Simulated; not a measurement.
# InF (model cell, started as NiAs type): phonon inputs changed

Aim: a phonon run on InF (model cell, started as NiAs type) at the usual settings, then tests of other inputs against it.

Main program and level: unnamed code; DFT LDA, scalar-relativistic, plane waves, PAW.

The structure was built from a prototype and need not be the compound's stable phase.

## (1) The starting structure

It takes space group P6_3/mmc (No. 194, hexagonal). The conventional cell has a = 3.178 Å, b = 3.178 Å, c = 7.535 Å, α = 90.00°, β = 90.00°, γ = 120.00°. In has 6 F at 2.63 Å nearest. Nearest to F lie 6 In at 2.63 Å. Farther neighbours and most contacts between anions are not listed.

Structure file:

```cif
data_structure
_symmetry_space_group_name_H-M 'P6_3/mmc'
_symmetry_Int_Tables_number 194
_cell_length_a 3.1777
_cell_length_b 3.1777
_cell_length_c 7.5355
_cell_angle_alpha 90.000
_cell_angle_beta 90.000
_cell_angle_gamma 120.000
_cell_volume 65.90
loop_
_atom_site_label
_atom_site_type_symbol
_atom_site_symmetry_multiplicity
_atom_site_Wyckoff_symbol
_atom_site_fract_x
_atom_site_fract_y
_atom_site_fract_z
_atom_site_occupancy
In1 In 2 a 0.00000 0.00000 0.00000 1
F1 F 2 c 0.33333 0.66667 0.25000 1
```

## (2) Zone-centre response

The cell comes from relaxations at this level that are not shown. The zone centre comes first: it holds the modes that light can see, as far as symmetry allows. No field response is asked, since the mesh shows no gap.

input.yaml reads:

```yaml
crystal:
  lattice:
    - [3.1776817916, 0.0, 0.0]
    - [-1.5888408958, 2.7519531566, 0.0]
    - [0.0, 0.0, 7.5354644677]
  atoms:
    - { symbol: In, position: [0.0, 0.0, 0.0] }
    - { symbol: In, position: [0.0, 0.0, 0.5] }
    - { symbol: F, position: [0.3333333333, 0.6666666667, 0.25] }
    - { symbol: F, position: [0.6666666667, 0.3333333333, 0.75] }
kpoints:
  mp_grid: { grid: [15, 15, 6] }
hamiltonian:
  xc: lda
scf:
  occupations: { method: methfessel_paxton, width: 0.2 }
output:
  eigenvalues: true
phonons:
  method: dfpt
```

Command:

```console
$ dft run input.yaml --threads 4 --pin off --max-ram 7168MiB --backend cpu --events-out ev --progress --plain --runs-dir out
```

Numbers of over 12 decimals in the logs are rounded to 6 here.

The program printed:

```text
Engine: dft, aarch64-unknown-linux-gnu
Pseudopotentials: kind: paw
Pseudopotential: In, paw, valence charge 13, recommended cutoff 420 eV (normal), In.paw
Pseudopotential: F, paw, valence charge 7, recommended cutoff 420 eV (normal), F.paw
Functional definition: SPW92
  exchange = slater_x
  correlation = pw_c
Crystal: 4 atoms, lattice volume = 65.896 Å³
Basis set: ecut = 420 eV, 1321 PW (Γ), exchange–correlation on 48×48×108 points (8 copies of the dense FFT grid, shifted against one another)
Bands: 24, of which v1, the nominal top of the filled ones, is band 20 counted from 1 (19 counted from 0)
Symmetry: 24 space group operations
k-points: 368 of 1350 (irreducible under 2 space group operations, time reversal used)
Non-local potential: In, projectors of the file, l = 0: 2, l = 1: 2, l = 2: 2, l = 3: 2
Non-local potential: F, projectors of the file, l = 0: 2, l = 1: 2, l = 2: 1
PAW form: soft (Blöchl's): semilocal exchange-correlation on the pseudo side does not see the compensation charge
PAW frozen core: In, regenerated for the run's functional, and the local potential with it (the file was generated under x = pbe(κ = 0.804, μ = 0.219515), c = pbe(β = 0.066725))
PAW frozen core: F, regenerated for the run's functional, and the local potential with it (the file was generated under x = pbe(κ = 0.804, μ = 0.219515), c = pbe(β = 0.066725))
PAW one-centre angular grid: In, 590 points (default); XC on 64 Gauss nodes
PAW one-centre angular grid: F, 110 points (default); XC on 64 Gauss nodes
Initial density: superposition of atomic densities (neutral atoms: chi_scale 0, normalization atom), corrected by the library's trained network
Initial wavefunctions: pseudopotential atomic-orbital guess
Functional: x = slater, c = lda
SCF iter   1: F=—  HF=-12502.161360 eV  |F-HF|=—  |Δ(HF+E_count)|=         —  Δρ=2.22e-2  dr2=2.48e-1  ethr=1.77e-3  ⟨swp⟩=5.2  Hψ=36463  notcnv=0
preconditioner: auto → LDOS  [metal: Δε(μ)=0.065 eV  Ē_g=15.131 eV  σ=0.200 eV  W_gap=0.27  n_scr=24 (ndim 8)  ℏωp=28.9 eV  f_vac=0.013  D(μ)=0.35/eV (n_scr^D=2)  β→1.0]
SCF iter   2: F=—  HF=-12502.201664 eV  |F-HF|=—  |Δ(HF+E_count)|=   4.03e-2  S|Δr|=    0.00e0  Δρ=3.04e-2  dr2=3.74e-1  ethr=6.20e-4  ⟨swp⟩=2.0  Hψ=20603  notcnv=0
preconditioner: auto → Kerker (q_TF=auto, 2.510 Å⁻¹)  [metal: Δε(μ)=0.103 eV  Ē_g=15.462 eV  σ=0.200 eV  W_gap=0.40  n_scr=24 (ndim 8)  ℏωp=28.9 eV  f_vac=0.007  D(μ)=0.27/eV (n_scr^D=2)  β→0.5]
SCF iter   3: F=—  HF=-12502.101623 eV  |F-HF|=—  |Δ(HF+E_count)|=   1.00e-1  S|Δr|=    0.00e0  Δρ=6.35e-3  dr2=1.32e-2  ethr=6.20e-4  ⟨swp⟩=2.1  Hψ=17202  notcnv=0
SCF iter   4: F=—  HF=-12502.097749 eV  |F-HF|=—  |Δ(HF+E_count)|=   3.87e-3  S|Δr|=    0.00e0  Δρ=4.79e-4  dr2=2.37e-4  ethr=3.31e-5  ⟨swp⟩=2.0  Hψ=18264  notcnv=0
SCF iter   5: F=—  HF=-12502.097683 eV  |F-HF|=—  |Δ(HF+E_count)|=   6.55e-5  S|Δr|=    0.00e0  Δρ=1.39e-4  dr2=1.57e-5  ethr=5.93e-7  ⟨swp⟩=2.0  Hψ=10955  notcnv=0
SCF iter   6: F=—  HF=-12502.097679 eV  |F-HF|=—  |Δ(HF+E_count)|=   4.21e-6  S|Δr|=    0.00e0  Δρ=4.17e-5  dr2=2.35e-6  ethr=3.93e-8  ⟨swp⟩=2.6  Hψ=16440  notcnv=0
SCF iter   7: F=—  HF=-12502.097676 eV  |F-HF|=—  |Δ(HF+E_count)|=   2.88e-6  S|Δr|=    0.00e0  Δρ=1.66e-5  dr2=2.59e-7  ethr=5.87e-9  ⟨swp⟩=2.2  Hψ=15413  notcnv=0
SCF iter   8: F=—  HF=-12502.097676 eV  |F-HF|=—  |Δ(HF+E_count)|=   4.61e-8  S|Δr|=    0.00e0  Δρ=4.50e-6  dr2=1.87e-8  ethr=6.48e-10  ⟨swp⟩=3.0  Hψ=17184  notcnv=0
SCF iter   9: F=—  HF=-12502.097676 eV  |F-HF|=—  |Δ(HF+E_count)|=   4.48e-9  S|Δr|=    0.00e0  Δρ=8.47e-7  dr2=4.45e-10  ethr=4.68e-11  ⟨swp⟩=2.0  Hψ=14895  notcnv=0
SCF iter  10: F=—  HF=-12502.097676 eV  |F-HF|=—  |Δ(HF+E_count)|=  1.27e-11  S|Δr|=    0.00e0  Δρ=2.11e-7  dr2=2.82e-11  ethr=1.11e-12  ⟨swp⟩=2.4  Hψ=13654  notcnv=0
SCF iter  11: F=-12502.097676 eV  HF=-12502.097676 eV  |F-HF|=0.00e0  |Δ(HF+E_count)|=  3.64e-12  S|Δr|=    0.00e0  Δρ=4.30e-8  dr2=1.60e-12  ethr=1.00e-12  ⟨swp⟩=5.2  Hψ=35466  notcnv=0
SCF 1 converged in 11 iterations: F = -12502.097676 eV  dr2 = 1.60e-12
  greatest PAW one-centre occupation: 0.985 electrons in one spin orbital (limit 2), on the In atom at site 1 (counted from 0), in its partial waves of l = 2
DFPT response loops at Γ: preconditioner auto → Kerker (q_TF=auto, 2.510 Å⁻¹) (partly filled bands, converged f_vac=0.009); β = 1.00, the filter's whole step (`scf.mixing.beta` (0.50) is not read by the response loops under this deck's `scf.mixing.preconditioner`; to damp them name `kerker` or `kerker_dos`, under which they read `scf.mixing.beta`, and type it under 1.00, their step now; both keys bind the ground state too); Broyden in place of MSR1
SCF converged after 11 iterations
Stability not checked: this state was not tested for a lower state beside it, because cold or Methfessel-Paxton smearing, or corrected tetrahedra, fill the levels in a way that the test cannot read (fill_not_monotonic; see scf.lower_state_search)
Free energy (F): -12502.097676 eV
Harris-Foulkes:  -12502.097676 eV  (|F-HF|=0.00e0)
Internal energy: -12502.097871 eV  (E = F + TS)
E sigma→0 (E₀):  -12502.097725 eV
Entropy (-TS):   0.000195 eV (0.049 meV/atom)
Fermi energy:    8.863653 eV
--- Per-component energies (eV) ---
  E_band       = -92.028435
  E_kinetic    = 892.377997
  E_local      = -3065.363353  (includes V_loc(G=0)·N_el)
  E_nonlocal   = 890.750700
  E_hartree    = 1161.909876
  E_xc         = -584.735463
  E_vxc        = -405.725513  (∫ρ·V_xc dr)
  E_paw        = -8397.858787  (= ΣΔE_a)
  E_vpaw       = -727.892056  (= ΣTr[D̂ρ^β])
  E_aug_tail   = 0.004097  (compensation charges beyond the density's cutoff)
  E_ewald      = -3399.978514
  E_core_change = 0.795576  (= ΣΔE_core)
  E_smearing   = 0.000195  (= −TS)
  E_closure    = -0.000000  (closes the sum)
  Σ components = -12502.097676   (vs F -12502.097676, Δ=0.00e0)
--- Band table (eV; the first three rows and the last of 368) ---
  k-point 0: bands = [... 16 lower, 4.7332, 4.8391, 4.8391, 7.2733, 9.6422, 14.8483, 17.3978, 20.0009]
  k-point 1: bands = [... 16 lower, 4.7405, 4.8328, 4.8328, 6.8937, 10.0598, 14.2398, 18.0798, 20.0516]
  k-point 2: bands = [... 16 lower, 4.7601, 4.8133, 4.8133, 6.1220, 10.9490, 13.1402, 19.3845, 20.1992]
  k-point 367: bands = [... 16 lower, 4.1644, 4.2224, 7.0014, 7.4793, 11.5065, 11.6529, 13.3398, 13.4736]
--- Phonons (Γ-DFPT): 4 representative perturbations + reference, on 368 of 1350 k-points (Σ response iterations 12) ---
  k mesh reduced under 2 symmetry operations, with k and −k counted as one. Each operation leaves every solved perturbation unchanged. A smaller set is not used because it would not reduce the number of displacements times k-points to solve
  ASR residual: 2.430e-5 → 0.000e0 eV/Å²; symmetrization residual: 5.941e-6 eV/Å²
  ASR residual per site (eV/Å²): 2.43e-5 2.43e-5 1.27e-5 1.27e-5
  Γ frequencies (cm⁻¹): -96.85 -71.42 -71.42 -33.62 -33.62 0.00 0.00 0.00 39.18 39.18 156.23 208.73
  non-analytic LO–TO correction: not included (Born effective charges unavailable; polar crystals: no LO–TO splitting at Γ)
```

It took 67 s on 4 threads of Arm Neoverse V2, shared host; peak memory 2.2 GiB; 4.1 min of CPU time.

Numbers from this step:

- volume per atom: 16.47 Å³
- gap on the k-mesh: 0 eV
- sum-rule residual before enforcement: 2.43e-5 eV/Å²
- point group: 6/mmm
- highest optical mode at the zone centre (no LO-TO term): 208.7 cm⁻¹
- lowest optical zone-centre mode: -96.85 cm⁻¹

Patterns of degenerate modes are one choice out of their space. Modes at Γ, with each element's share of the kinetic energy (negative means imaginary):

```csv
mode,frequency (cm⁻¹),symmetry,In %,F %
1,-96.8,A2u,14,86
2,-71.4,E1u,14,86
3,-71.4,E1u,14,86
4,-33.6,E2u,100,0
5,-33.6,E2u,100,0
6,0.0,acoustic,86,14
7,0.0,acoustic,86,14
8,0.0,acoustic,86,14
9,39.2,E2g,0,100
10,39.2,E2g,0,100
11,156.2,B2u,100,0
12,208.7,B1g,0,100
```

Displacements in mode 1 (-96.8 cm⁻¹), the largest set to 1:
```
In1  0.00  0.00 -0.17
In2  0.00  0.00 -0.17
F3   0.00  0.00  1.00
F4   0.00  0.00  1.00
```

Displacements in mode 10 (39.2 cm⁻¹), the largest set to 1:
```
In1  0.00  0.00  0.00
In2  0.00  0.00  0.00
F3  -0.27 -1.00  0.00
F4   0.27  1.00  0.00
```

Before it was imposed, the acoustic sum rule was missed by 2.4e-5 eV/Å². Small misses are needed for a sound result but don't prove that mesh and cutoff are converged. The lowest optical mode is imaginary, 96.8i cm⁻¹, so the energy falls along it.

## (3) The dispersion

Stability and thermal properties need the whole zone. Linear response on a 3×3×2 q mesh gives force constants as far as a supercell of that size would.

input.yaml, as its differences from that of step 2:

```diff
@@ -20 +20,9 @@
   method: dfpt
+  qmesh: [3, 3, 2]
+  temperatures: { t_max: 1000, t_step: 50 }
+  qpath:
+    path:
+      - [[0.0, 0.0, 0.0], [0.5, 0.0, 0.0], [0.33333333, 0.33333333, 0.0], [0.0, 0.0, 0.0], [0.0, 0.0, 0.5], [0.5, 0.0, 0.5], [0.33333333, 0.33333333, 0.5], [0.0, 0.0, 0.5]]
+      - [[0.5, 0.0, 0.5], [0.5, 0.0, 0.0]]
+      - [[0.33333333, 0.33333333, 0.5], [0.33333333, 0.33333333, 0.0]]
+    npoints: 10
```

The program printed:

```text
Warning: phonons: the dynamical matrix that this run interpolates holds no multipole term above the dipole-dipole one, and a site of this crystal is no centre of inversion, so its interpolated transverse optical and acoustic branches and sound speeds can stay off near Gamma, and the density of states and the thermodynamics with them. What a run solves at a wave vector of phonons.qpoints, Gamma apart, where the deck admits one, is free of this, and under fd what a larger phonons.supercell samples
[...]
Crystal: 4 atoms, lattice volume = 65.896 Å³
Basis set: ecut = 420 eV, 1321 PW (Γ), exchange–correlation on 48×48×108 points (8 copies of the dense FFT grid, shifted against one another)
Bands: 24, of which v1, the nominal top of the filled ones, is band 20 counted from 1 (19 counted from 0)
Symmetry: 24 space group operations
k-points: 108 of 1350
[...]
SCF iter   1: F=—  HF=-12502.161393 eV  |F-HF|=—  |Δ(HF+E_count)|=         —  Δρ=2.22e-2  dr2=2.48e-1  ethr=1.77e-3  ⟨swp⟩=5.2  Hψ=10714  notcnv=0
[...]
SCF iter  11: F=-12502.097676 eV  HF=-12502.097676 eV  |F-HF|=5.46e-12  |Δ(HF+E_count)|=  3.64e-12  S|Δr|=    0.00e0  Δρ=4.33e-8  dr2=1.62e-12  ethr=1.00e-12  ⟨swp⟩=5.2  Hψ=10410  notcnv=0
SCF 1 converged in 11 iterations: F = -12502.097676 eV  dr2 = 1.62e-12
[...]
iter 1 solved again at ethr=8.69e-9 eV; its pass at ethr=3.10e-3 eV (dr2=3.48e-6 eV) is discarded
SCF iter   1: F=—  HF=-12502.097676 eV  |F-HF|=—  |Δ(HF+E_count)|=         —  Δρ=1.34e-7  dr2=9.65e-12  ethr=8.69e-9  ⟨swp⟩=3.9  Hψ=19138  notcnv=0
eigensolver tolerance schedule: the retry pair's looser diagonalisation over-reported the residual by 360230.65 of it (diagonalisation noise at an unbounded share of the residual, at the tolerance the schedule requests for it); recorded, not acted on — ethr = c·dr2/N_el stays at c = 1.0e-1
[...]
SCF iter   2: F=-12502.097676 eV  HF=-12502.097676 eV  |F-HF|=1.46e-11  |Δ(HF+E_count)|=  7.19e-10  S|Δr|=    0.00e0  Δρ=1.40e-7  dr2=9.77e-12  ethr=1.00e-12  ⟨swp⟩=6.4  Hψ=11320  notcnv=0
SCF 2 converged in 2 iterations: F = -12502.097676 eV  dr2 = 9.77e-12
phonons: the bands overlap, so this run is a metal and interpolates without the dipole-dipole term. If the crystal is really an insulator or semiconductor, its LO-TO splitting is missing
NSCF: frozen V_eff on 108 k-points
[...]
DFPT response loops at q = (0, 0, 0) (fractional): preconditioner auto → Kerker (q_TF=auto, 2.510 Å⁻¹) (partly filled bands, converged f_vac=0.009); β = 1.00, the filter's whole step (`scf.mixing.beta` (0.50) is not read by the response loops under this deck's `scf.mixing.preconditioner`; to damp them name `kerker` or `kerker_dos`, under which they read `scf.mixing.beta`, and type it under 1.00, their step now; both keys bind the ground state too); Broyden in place of MSR1
[...]
SCF converged after 11 iterations
[...]
Free energy (F): -12502.097676 eV
[...]
Internal energy: -12502.097871 eV  (E = F + TS)
E sigma→0 (E₀):  -12502.097725 eV
Entropy (-TS):   0.000195 eV (0.049 meV/atom)
Fermi energy:    8.863653 eV
[...]
--- Band table (eV; the first three rows and the last of 108) ---
  k-point 0: bands = [... 16 lower, 4.7332, 4.8391, 4.8391, 7.2733, 9.6422, 14.8483, 17.3978, 20.0009]
  k-point 1: bands = [... 16 lower, 4.7405, 4.8328, 4.8328, 6.8937, 10.0598, 14.2398, 18.0798, 20.0516]
  k-point 2: bands = [... 16 lower, 4.7601, 4.8133, 4.8133, 6.1220, 10.9490, 13.1402, 19.3845, 20.1992]
  k-point 107: bands = [... 16 lower, 4.0940, 4.0940, 8.8092, 8.8092, 9.9718, 9.9718, 11.3754, 11.3754]
--- Phonons (Γ-DFPT): 4 representative perturbations + reference (Σ response iterations 12) ---
  ASR residual: 3.260e-5 → 0.000e0 eV/Å²; symmetrization residual: 5.326e-6 eV/Å²
  ASR residual per site (eV/Å²): 3.26e-5 3.26e-5 9.21e-6 9.21e-6
[...]
--- Phonons (arbitrary-q DFPT): 6 irreducible q on the 3×3×2 mesh ---
  q = [0.0000, 0.0000, 0.0000] (star 1, of the zone-centre solve; hermiticity 1.96e-6, symmetrization 1.62e-12): -96.85 -71.42 -71.42 -33.62 -33.62 -0.00 0.00 0.00 39.18 39.18 156.23 208.73
  q = [0.0000, 0.0000, -0.5000] (star 1, 4 solved perturbations in 878 linear systems a pass and spin channel, the states on 368 of 1350 k-point pairs; hermiticity 1.22e-6, symmetrization 1.78e-11): -52.89 -52.89 -52.89 -52.89 -2.35 -2.35 -2.35 -2.35 106.83 106.83 205.33 205.33
[...]
sum rule: each row above includes the acoustic sum rule's correction from the zone centre's row sums; it moved no ω² by more than (0.36 cm⁻¹)²
  mesh force constants: q→R imaginary residual 0.00e0; ASR residual 3.260e-5 → 0.000e0 eV/Å²; symmetrization residual 2.220e-15 eV/Å²
  interpolated dispersion: 93 rows × 12 modes
  density of states and harmonic sums: on the 24×24×8 q-mesh, interpolated from the force constants of a 3×3×2 supercell (no non-analytic term)
  largest difference from the sums on the solved wave vectors: F 1.10e-1 eV, S 1.47e-4 and C_V 3.72e-5 eV/K
  zero-point energy: 0.059900 eV/cell   skipped modes (ω ≤ 0): 818, of them read as no rigid motion or as one in doubt: 815 (2.570e0 modes/cell left out, lowest -108.27 cm⁻¹)   left out of the sums: 2.14e-1 of the cell's modes: C_V's classical limit lies that fraction below 3 k_B per atom; for a crystal, a wire or a layer, F and S can be off by more, and a phonons.interpolated_qmesh denser along its periods is the remedy for the sampling
```

Run time: 8 min. Hardware: 4 threads; peak memory 3 GiB.

This step gave:

```yaml
sum_rule_residual_before_enforcement: 3.26e-5 eV/Å²
lowest_frequency_on_the_path: -108.3 cm⁻¹
highest_frequency_on_the_path_or_at_a_solved_wavevector: 225.2 cm⁻¹
lowest_mode_on_the_q_mesh_acoustic_modes_at_gamma_apart: -108.3 cm⁻¹
```

Frequencies (cm⁻¹) solved at each irreducible wavevector; negative means imaginary. Frequencies by wavevector, by row:

```csv
q in reciprocal lattice units,star,mode 1,mode 2,mode 3,mode 4,mode 10,mode 11,mode 12
0 0 0,1,-96.8,-71.4,-71.4,-33.6,39.2,156.2,208.7
0 0 -0.5,1,-52.9,-52.9,-52.9,-52.9,106.8,205.3,205.3
0 0.3333 0,6,-70.9,-57,-39.5,19.2,130.2,152.7,185.2
0 0.3333 -0.5,6,-56.6,-56.6,36.8,36.8,137.1,165.2,165.2
0.3333 0.3333 0,2,-108.3,-74.8,73.1,73.1,141.1,141.1,163.2
0.3333 0.3333 -0.5,2,-79.3,-79.3,36.8,36.8,126.6,174.6,174.6
```

Symmetry leaves 6 wavevectors to solve. The lowest mode among them, the acoustic zeros apart, lies at q = (0.333, 0.333, 0) and is imaginary, 108.3i cm⁻¹, so the energy falls along it.

(Part 1 of 2 ends here.)

[Logs are printed without paths, hosts, clocks, repeated set-up lines and the standing remarks that a program may print on its own settings, such as how far it seeks lower states.]

[Hosts, paths, dates, database ids (printed as entryN), source tags and the programs' standing remarks are cut or masked in the printed files.]
